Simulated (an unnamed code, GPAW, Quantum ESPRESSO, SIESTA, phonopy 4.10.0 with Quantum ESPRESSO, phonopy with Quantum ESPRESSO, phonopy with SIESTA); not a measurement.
**SrLi (Pm-3m): bases and programs for finite displacements**

Wanted: supercells of SrLi (Pm-3m) of one size, with several sources of forces.

Program: Quantum ESPRESSO 7.5. Level of theory: DFT LDA, scalar-relativistic, plane waves, JTH PAW pseudopotentials (first level). Results are calculated unless marked as measured.

The structure was built from a prototype and need not be the compound's stable phase.

**1. Starting point**

It takes space group Pm-3m (No. 221, cubic). Conventional cell: a = 4.164 Å, b = 4.164 Å, c = 4.164 Å, α = 90.00°, β = 90.00°, γ = 90.00°. Li has 8 Sr at 3.61 Å nearest. Nearest to Sr lie 8 Li at 3.61 Å. Farther neighbours are not listed.

**2. A probe with smearing**

A cheap run with smearing and empty bands tells whether the crystal has a gap, which sets the smearing width and the k meshes later on.

This step: DFT LDA, scalar-relativistic, plane waves, PAW; PAW set soft_1 (unnamed code).

File input.yaml:

```yaml
crystal:
  lattice:
    - [4.16401609, 0.0, 0.0]
    - [0.0, 4.16401609, 0.0]
    - [0.0, 0.0, 4.16401609]
  atoms:
    - { symbol: Li, position: [0.0, 0.0, 0.0] }
    - { symbol: Sr, position: [0.5, 0.5, 0.5] }
kpoints:
  mp_grid: { grid: [4, 4, 4] }
hamiltonian:
  xc: lda
  pseudopotentials: { kind: paw, paw: { folder: soft_1 }, xc_functional: pbe }
scf:
  occupations: { method: gaussian, width: 0.1 }
output:
  forces: true
  stress: true
  eigenvalues: true
```

Command:

```sh
$ dft run input.yaml --threads 4 --pin off --max-ram 9216MiB --backend cpu --events-out ev --progress --plain --runs-dir out
```

Numbers of over 12 decimals in the logs are rounded to 6 here.

Output:

```text
Engine: dft, aarch64-unknown-linux-gnu
Pseudopotentials: kind: paw
Pseudopotential: Li, paw, valence charge 3, recommended cutoff 420 eV (normal), soft_1/Li.paw
Pseudopotential: Sr, paw, valence charge 10, recommended cutoff 420 eV (normal), soft_1/Sr.paw
Functional definition: SPW92
  exchange = slater_x
  correlation = pw_c
Crystal: 2 atoms, lattice volume = 72.200 Å³
Basis set: ecut = 420 eV, 1365 PW (Γ)
Bands: 11, of which v1, the nominal top of the filled ones, is band 7 counted from 1 (6 counted from 0)
Symmetry: 48 space group operations
Space group: Pm-3m (ITA 221), of the structure as read, at distance tolerance 4.2e-5 Å
k-points: 10 of 64
Non-local potential: Li, projectors of the file, l = 0: 3, l = 1: 2, l = 2: 1
Non-local potential: Sr, projectors of the file, l = 0: 3, l = 1: 2, l = 2: 2
PAW form: soft (Blöchl's): semilocal exchange-correlation on the pseudo side does not see the compensation charge
[...]
E_ewald      = -617.933263
  E_core_change = 0.294135  (= ΣΔE_core)
  E_smearing   = -0.008439  (= −TS)
  E_closure    = 0.000000  (closes the sum)
  Σ components = -3646.004722   (vs F -3646.004722, Δ=0.00e0)
--- Forces (eV/Å), atoms counted from 1 ---
  atom   1  Li    -0.00000000     0.00000000     0.00000000
  atom   2  Sr    -0.00000000     0.00000000     0.00000000
  max |Σ_I F_I| component: 1.75e-30 eV/Å
--- Stress (GPa, compression-positive) ---
       -0.943962       0.000000       0.000000
       -0.000000      -0.943962       0.000000
        0.000000      -0.000000      -0.943962
  P = ⅓ Tr σ = -0.9440 GPa (-9.440 kbar)
--- Band table (eV; the first three rows and the last of 10) ---
  k-point 0: bands = [... 3 lower, -14.2335, -14.2335, 0.3661, 4.9073, 4.9073, 8.0509, 8.0509, 8.0509]
  k-point 1: bands = [... 3 lower, -14.2272, -14.2272, 0.9504, 4.3409, 5.1761, 6.8359, 6.8359, 8.0808]
  k-point 2: bands = [... 3 lower, -14.2208, -14.2208, 2.0488, 3.0445, 5.5148, 6.3011, 6.3011, 8.6151]
  k-point 9: bands = [... 3 lower, -14.3413, -14.3413, 3.8320, 3.8320, 3.8320, 7.5595, 7.5595, 7.5595]
[key lines of the parts left out:]
SCF converged after 6 iterations
Free energy (F): -3646.004722 eV
Fermi energy:    4.075100 eV
```

Run time: 0.76 s. Hardware: 4 threads of Arm Neoverse V2, shared host; peak memory 0.27 GiB; 1.1 s of CPU time.

Worked out from the results:

```
pressure          : -0.9440 GPa
volume per atom   : 36.10 Å³
gap on the k-mesh : 0 eV
```

No gap opens on this mesh, so smearing is kept; the start stands at -0.94 GPa.

**3. The level's own cell, Quantum ESPRESSO LDA**

A level has its own equilibrium cell, which is sought here; levels that aren't relaxed below take the first one's cell. Plane waves with JTH PAW potentials: the basis doesn't move with the atoms and converges with the cutoff.

This step: DFT LDA, scalar-relativistic, plane waves, JTH PAW pseudopotentials (Quantum ESPRESSO 7.5).

File relax.py:

```python
import os
import numpy as np
from ase.io import read, write
from ase.calculators.espresso import Espresso, EspressoProfile
from ase.constraints import FixSymmetry
from ase.optimize import BFGS
from ase.filters import FrechetCellFilter

def calculator(label):
    return Espresso(profile=EspressoProfile(command='mpirun -n 4 pw.x -nk 4', pseudo_dir=os.path.abspath('pseudo')), directory=label,
                    pseudopotentials={'Li': 'Li.upf', 'Sr': 'Sr.upf'}, kpts=(10, 10, 10),
                    input_data=dict(ecutwfc=68.0, ecutrho=340.0, occupations='smearing', smearing='fd', degauss=0.00735, conv_thr=1e-10,
                                    mixing_beta=0.7, electron_maxstep=200, tprnfor=True, tstress=True))

atoms = read('POSCAR')
atoms.set_constraint(FixSymmetry(atoms, symprec=1e-3))
atoms.calc = calculator('relax')
opt = BFGS(FrechetCellFilter(atoms), trajectory='relax.traj')
if not opt.run(fmax=0.002, steps=80):
    raise RuntimeError('relaxation not converged')
print('cell', atoms.cell.cellpar().round(4), 'volume per atom', round(atoms.get_volume() / len(atoms), 4))
```

File POSCAR:

```
Li Sr
 1.0000000000000000
     4.1640160899999996    0.0000000000000000    0.0000000000000000
     0.0000000000000000    4.1640160899999996    0.0000000000000000
     0.0000000000000000    0.0000000000000000    4.1640160899999996
 Li  Sr 
   1   1
Direct
  0.0000000000000000  0.0000000000000000  0.0000000000000000
  0.5000000000000000  0.5000000000000000  0.5000000000000000
```

Command:

```sh
$ python relax.py
```

Output:

```text
[clock times left out]
Step          Energy          fmax
BFGS:    0    -3640.982671        0.135234
BFGS:    1    -3640.983424        0.126712
BFGS:    2    -3640.988696        0.003767
BFGS:    3    -3640.988703        0.000095
cell [ 4.1024  4.1024  4.1024 90.     90.     90.    ] volume per atom 34.5203
```

Relaxation path:

```csv
step,energy less that of the first step (eV),volume (Å³)
1,0.0000,72.20
2,-0.0008,71.99
3,-0.0060,68.95
4,-0.0060,69.04
```

```csv
"conventional cell, symmetrised",before,after,change
a (Å),4.164,4.102,-1.5 %
b (Å),4.164,4.102,-1.5 %
c (Å),4.164,4.102,-1.5 %
volume (Å³/atom),36.10,34.52,-4.4 %
```

Final coordinates:

```xyz
2
Lattice="4.1024 0.0000 0.0000 0.0000 4.1024 0.0000 0.0000 0.0000 4.1024" Properties=species:S:1:pos:R:3 pbc="T T T"
Li    0.0000    0.0000    0.0000
Sr    2.0512    2.0512    2.0512
```

Numbers from this step:

```
volume per atom : 34.52 Å³
```

The cutoff is raised for this step, since the stress converges more slowly than the forces and a low one would shrink the cell.

**4. Displaced cells, Quantum ESPRESSO LDA (own cell)**

Moving one atom of a 2×2×2 supercell by 0.03 Å and reading all forces gives a row of force constants; symmetry keeps the number of cells small.

File forces.py:

```python
import os
import numpy as np
from ase.io import read, write
from ase.calculators.espresso import Espresso, EspressoProfile
from glob import glob

def calculator(label):
    return Espresso(profile=EspressoProfile(command='mpirun -n 4 pw.x -nk 4', pseudo_dir=os.path.abspath('pseudo')), directory=label,
                    pseudopotentials={'Li': 'Li.upf', 'Sr': 'Sr.upf'}, kpts=(4, 4, 4),
                    input_data=dict(ecutwfc=50.0, ecutrho=250.0, occupations='smearing', smearing='fd', degauss=0.00735, conv_thr=1e-10,
                                    mixing_beta=0.7, electron_maxstep=200, tprnfor=True, tstress=False))

forces = []
for name in sorted(glob('POSCAR-*')):
    atoms = read(name, format='vasp')
    atoms.calc = calculator(name.replace('POSCAR', 'disp'))
    forces.append(atoms.get_forces())
    print(name, 'energy', round(atoms.get_potential_energy(), 6), 'eV  largest force', round(float(abs(forces[-1]).max()), 5), 'eV/A', flush=True)
np.save('forces.npy', np.array(forces))
```

File POSCAR:

```
Li Sr
 1.0000000000000000
     4.1023719000000014    0.0000000000000000    0.0000000000000000
     0.0000000000000000    4.1023719000000014    0.0000000000000000
     0.0000000000000000    0.0000000000000000    4.1023719000000014
 Li  Sr 
   1   1
Direct
  0.0000000000000000  0.0000000000000000  0.0000000000000000
  0.5000000000000000  0.5000000000000000  0.5000000000000000
```

File displace.py:

```python
import phonopy
from phonopy.interface.calculator import read_crystal_structure, write_supercells_with_displacements

cell, info = read_crystal_structure('POSCAR', interface_mode='vasp')
ph = phonopy.Phonopy(cell, supercell_matrix=[2, 2, 2], primitive_matrix='P')
ph.generate_displacements(distance=0.03)
write_supercells_with_displacements('vasp', ph.supercell, ph.supercells_with_displacements)
ph.save('phonopy_disp.yaml')
print(len(ph.supercells_with_displacements), 'displaced supercells of', len(ph.supercell), 'atoms')
```

Command:

```sh
$ python displace.py
$ python forces.py
```

Output:

```text
POSCAR-001 energy -29127.847593 eV  largest force 0.03462 eV/A
POSCAR-002 energy -29127.847215 eV  largest force 0.05974 eV/A
```

The largest force components lie between 0.035 and 0.060 eV/Å. The forces are taken at 50 Ry, well under the cutoff of the relaxation, so they carry a larger basis error.

**5. From forces to phonons, Quantum ESPRESSO LDA (own cell)**

Forces over shifts give the constants, symmetry fills in the rest, and the drift of the forces is removed so that the acoustic modes vanish at Γ. Only wavevectors that fit the supercell are exact.

File phonons.py:

```python
import numpy as np
import phonopy

ph = phonopy.load('phonopy_disp.yaml', produce_fc=False, is_nac=False)
f = np.load('forces.npy')
ph.forces = f - f.mean(axis=1, keepdims=True)
ph.produce_force_constants()
ph.symmetrize_force_constants()
ph.run_mesh([2, 2, 2], is_gamma_center=True)
for q, w, x in zip(ph.mesh.qpoints, ph.mesh.weights, ph.mesh.frequencies):
    print('q', np.round(q, 4), 'weight', w, 'THz', np.round(x, 3))
ph.run_mesh([15, 15, 15], is_gamma_center=True)
ph.run_thermal_properties(temperatures=[100, 300], cutoff_frequency=0.05)
for t, F, S, C in zip(*ph.thermal_properties.thermal_properties):
    print(f'T {t:.0f} K  F {F:.3f} kJ/mol  S {S:.3f} J/K/mol  Cv {C:.3f} J/K/mol')
```

Command:

```sh
$ python phonons.py
```

Output:

```text
q [0. 0. 0.] weight 1 THz [-0.     0.     0.     7.204  7.204  7.204]
q [-0.5  0.   0. ] weight 3 THz [1.758 1.758 2.542 5.589 6.989 6.989]
q [-0.5 -0.5  0. ] weight 3 THz [1.594 1.884 1.884 5.898 5.898 7.48 ]
q [-0.5 -0.5 -0.5] weight 1 THz [3.15 3.15 3.15 5.56 5.56 5.56]
T 100 K  F 3.597 kJ/mol  S 33.292 J/K/mol  Cv 34.941 J/K/mol
T 300 K  F -8.382 kJ/mol  S 80.234 J/K/mol  Cv 47.542 J/K/mol
```

Numbers from this step:

- share of modes beyond 3i cm⁻¹ on the dense interpolated mesh: 0
- mean frequency: 140.6 cm⁻¹
- Debye temperature (second moment): 298 K
- logarithmic mean frequency: 116.2 cm⁻¹
- lowest frequency on the path: 0 cm⁻¹
- highest optical zone-centre mode (no LO-TO term): 240.3 cm⁻¹
- lowest optical zone-centre mode: 240.3 cm⁻¹
- lowest mode on the q mesh (acoustic ones at the zone centre apart): 53.17 cm⁻¹
- zero-point energy per atom: 26.13 meV
- heat capacity at 300 K: 23.77 J/(mol atoms K)
- vibrational entropy at 300 K: 40.13 J/(mol atoms K)

No LO-TO term; unit eigenvectors of the mass-weighted matrix. Modes at Γ, with each element's share of the kinetic energy:

```
mode  frequency (cm⁻¹)  symmetry  Li %  Sr %
   1               0.0       T1u     7    93
   2               0.0       T1u     7    93
   3               0.0       T1u     7    93
   4             240.3       T1u    93     7
   5             240.3       T1u    93     7
   6             240.3       T1u    93     7
```

Displacements in mode 6 (240.3 cm⁻¹), the largest set to 1:
```
Li1  0.00  0.00  1.00
Sr2  0.00  0.00 -0.08
```

Frequencies (cm⁻¹) at each irreducible wavevector; negative means imaginary. Frequencies by wavevector:

```csv
q (fractions),star,mode 1,mode 2,mode 3,mode 4,mode 5,mode 6
0 0 0,1,0,0,0,240.3,240.3,240.3
-0.5 0 0,3,58.64,58.64,84.8,186.4,233.1,233.1
-0.5 -0.5 0,3,53.17,62.83,62.83,196.8,196.8,249.5
-0.5 -0.5 -0.5,1,105.1,105.1,105.1,185.5,185.5,185.5
```

Phonopy, no LO-TO term. Phonon branches along the path, in cm⁻¹:

```
    point  branch 1  branch 2  branch 3  branch 4  branch 5  branch 6
        Γ         0         0         0       240       240       240
  halfway        41        41        54       216       237       237
        X        59        59        85       186       233       233
  halfway        56        61        78       192       215       242
        M        53        63        63       197       197       250
  halfway        40        49        76       210       220       239
        Γ         0         0         0       240       240       240
  halfway        63        63        77       213       218       218
        R       105       105       105       186       186       186
  halfway        64        80        84       191       215       219
        X        59        59        85       186       233       233
jump to R       105       105       105       186       186       186
  halfway        83        85        85       192       192       220
        M        53        63        63       197       197       250
```

The phonon branches as a text plot (rows in cm⁻¹):

```
    244 |**        **********   ****                           **
    234 | *********          ****  ****                ***    *
    224 |         **         **       **            ***      *
    213 |   **      *      ***         ***         **       *
    203 |            ** *****             **     **
    192 |     **  ********                 **** ********   ******
    182 |       **                            **        ***
    172 |
    161 |
    151 |
    140 |
    130 |
    120 |
    109 |                                      *          *
     99 |                                   *** **         *
     88 |      ****                       **     ****  ***  **
     78 |     *    **     ***          ****       * ***       *
     68 |            *****   *        * *          ** *       ***
     57 |   ***************** *      * *             *****     **
     47 |    *              ** *
     36 |  **                **     * *
     26 |  *                  ***    *
     16 | *                    *** **
      5 |*                       ***
         Γ      X      M          Γ            R        X|R     M
```

The phonon density of states has structure finer than the step of the table below, so its rows give means over 10 cm⁻¹, whole bins alone (the curve runs from -10 to 266 cm⁻¹). Peaks (cm⁻¹: height): Li 197.0: 0.0852, 207.4: 0.0658, 219.6: 0.0586, 235.2: 0.0820; Sr 56.1: 0.0857, 80.4: 0.0918.

Phonopy on the run's constants, 13x13x13 mesh, Gaussian sigma 2.0 cm-1. Phonon density of states against wavenumber; means over each step; values in 1/cm⁻¹/cell:

| wavenumber (cm⁻¹) | Li | Sr |
| --- | --- | --- |
| 0 | 1.0e-5 | 1.2e-4 |
| 10 | 7.4e-5 | 9.3e-4 |
| 20 | 2.7e-4 | 0.00358 |
| 30 | 5.9e-4 | 0.00828 |
| 40 | 0.00107 | 0.0169 |
| 50 | 0.00202 | 0.0461 |
| 60 | 0.00283 | 0.0655 |
| 70 | 0.00230 | 0.0466 |
| 80 | 0.00235 | 0.0728 |
| 90 | 7.2e-4 | 0.0200 |
| 100 | 1.3e-4 | 0.00671 |
| 110 | 7.5e-7 | 2.8e-4 |
| 120 | 0 | 0 |
| 130 | 0 | 0 |
| 140 | 0 | 0 |
| 150 | 0 | 0 |
| 160 | 0 | 0 |
| 170 | 0 | 0 |
| 180 | 6.5e-4 | 1.2e-5 |
| 190 | 0.0412 | 0.00258 |
| 200 | 0.0527 | 0.00353 |
| 210 | 0.0399 | 0.00190 |
| 220 | 0.0432 | 0.00162 |
| 230 | 0.0589 | 0.00165 |
| 240 | 0.0466 | 0.00105 |
| 250 | 0.00439 | 4.5e-6 |
| 260 | 2.2e-6 | 0 |

Harmonic thermodynamic functions per atom, summed by phonopy over a mesh off the zone centre; melting is ignored. Thermodynamic functions:

```csv
T (K),F_vib (meV/atom),S (J/mol-atom/K),C_V (J/mol-atom/K)
0,26.13,0,0
50,24.84,7.059,10.33
100,18.63,16.66,17.47
200,-6.47,30.73,22.47
300,-43.48,40.13,23.77
400,-88.82,47.05,24.27
500,-140.5,52.5,24.51
600,-197.3,56.98,24.64
700,-258.4,60.78,24.72
800,-323.1,64.09,24.77
900,-391.1,67.01,24.81
1000,-461.9,69.62,24.83
```

The lowest mode on the 2×2×2 mesh, acoustic ones at Γ apart, lies at 53 cm⁻¹.

**6. Forces on displaced supercells, GPAW LDA dzp**

Atomic orbitals (dzp) on a grid make a smaller and less complete basis than plane waves.

This step: DFT LDA, scalar-relativistic, numerical atomic orbitals (dzp), GPAW PAW setups (GPAW 26.7.0).

File forces.py:

```python
import os
import numpy as np
from ase.io import read, write
from gpaw import GPAW, FermiDirac
from glob import glob
from ase.parallel import parprint, world

def calculator(label):
    return GPAW(mode='lcao', basis='dzp', h=0.14, xc='LDA', kpts={'size': (4, 4, 4), 'gamma': True},
                occupations=FermiDirac(0.1), convergence={'density': 1e-7}, maxiter=200, txt=label + '.txt')

forces = []
for name in sorted(glob('POSCAR-*')):
    atoms = read(name, format='vasp')
    atoms.calc = calculator(name.replace('POSCAR', 'disp'))
    forces.append(atoms.get_forces())
    parprint(name, 'energy', round(atoms.get_potential_energy(), 6), 'eV  largest force', round(float(abs(forces[-1]).max()), 5), 'eV/A', flush=True)
if world.rank == 0:
    np.save('forces.npy', np.array(forces))
```

POSCAR is that of step 4.

displace.py is that of step 4.

Command:

```sh
$ python displace.py
$ mpirun -n 4 gpaw python forces.py
```

Output:

```text

```

The run was cut off at its time limit.

The time allotted to this level ran out, so this level gives no phonons.

**7. Forces on displaced supercells, SIESTA LDA DZP**

Strictly confined atomic orbitals (DZP) keep the basis small; forces then carry an error of the basis and a ripple from the real-space grid.

This step: DFT LDA, numerical atomic orbitals (DZP), PseudoDojo norm-conserving pseudopotentials converted to PSML (SIESTA 5.4.2).

File forces.py:

```python
import os
import numpy as np
from ase.io import read, write
from ase.units import Rydberg
from ase.calculators.siesta import Siesta
from ase.calculators.siesta.parameters import Species
from glob import glob

def calculator(label):
    return Siesta(label='siesta', directory=label, command='mpirun -n 4 siesta < PREFIX.fdf > PREFIX.out', xc='PW92', basis_set='DZP',
                  energy_shift=0.01 * Rydberg, mesh_cutoff=800 * Rydberg, spin='non-polarized', pseudo_path=os.path.abspath('pseudo'), symlink_pseudos=True,
                  species=[Species(symbol=e, basis_set='DZP', pseudopotential=e + '.psml') for e in ['Li', 'Sr']],
                  fdf_arguments={'kgrid.MonkhorstPack': ['4 0 0 0.0', '0 4 0 0.0', '0 0 4 0.0'], 'SCF.DM.Tolerance': 1e-6, 'MaxSCFIterations': 200, 'SCF.MustConverge': True,
                                 'ElectronicTemperature': '0.1 eV', 'SCF.Mixer.Weight': 0.2, 'SCF.Mixer.History': 8, 'Diag.ParallelOverK': True, 'PAO.Polarization.NonPerturbative': True,
                                 'Grid.CellSampling': ['0.5 0.5 0.0', '0.5 0.0 0.5', '0.0 0.5 0.5']})

forces = []
for name in sorted(glob('POSCAR-*')):
    atoms = read(name, format='vasp')
    atoms.calc = calculator(name.replace('POSCAR', 'disp'))
    forces.append(atoms.get_forces())
    print(name, 'energy', round(atoms.get_potential_energy(), 6), 'eV  largest force', round(float(abs(forces[-1]).max()), 5), 'eV/A', flush=True)
np.save('forces.npy', np.array(forces))
```

POSCAR is that of step 6.

displace.py is that of step 6.

Command:

```sh
$ python displace.py
$ python forces.py
```

Output:

```text
POSCAR-001 energy -8995.057705 eV  largest force 0.04391 eV/A
POSCAR-002 energy -8995.057025 eV  largest force 0.08949 eV/A
```

Worked out from the results:

```yaml
net_force_left_over_by_displaced_cell: 0, 0 eV/Å
```

The largest force components lie between 0.044 and 0.089 eV/Å.

(Part 1 of 2 ends here.)

[Host names and launcher messages were left out of these logs when they were recorded.]

[Logs are printed without paths, hosts, clocks, repeated set-up lines and the standing remarks that a program may print on its own settings, such as how far it seeks lower states.]

[Hosts, paths, dates, database ids (printed as entryN), source tags and the programs' standing remarks are cut or masked in the printed files.]
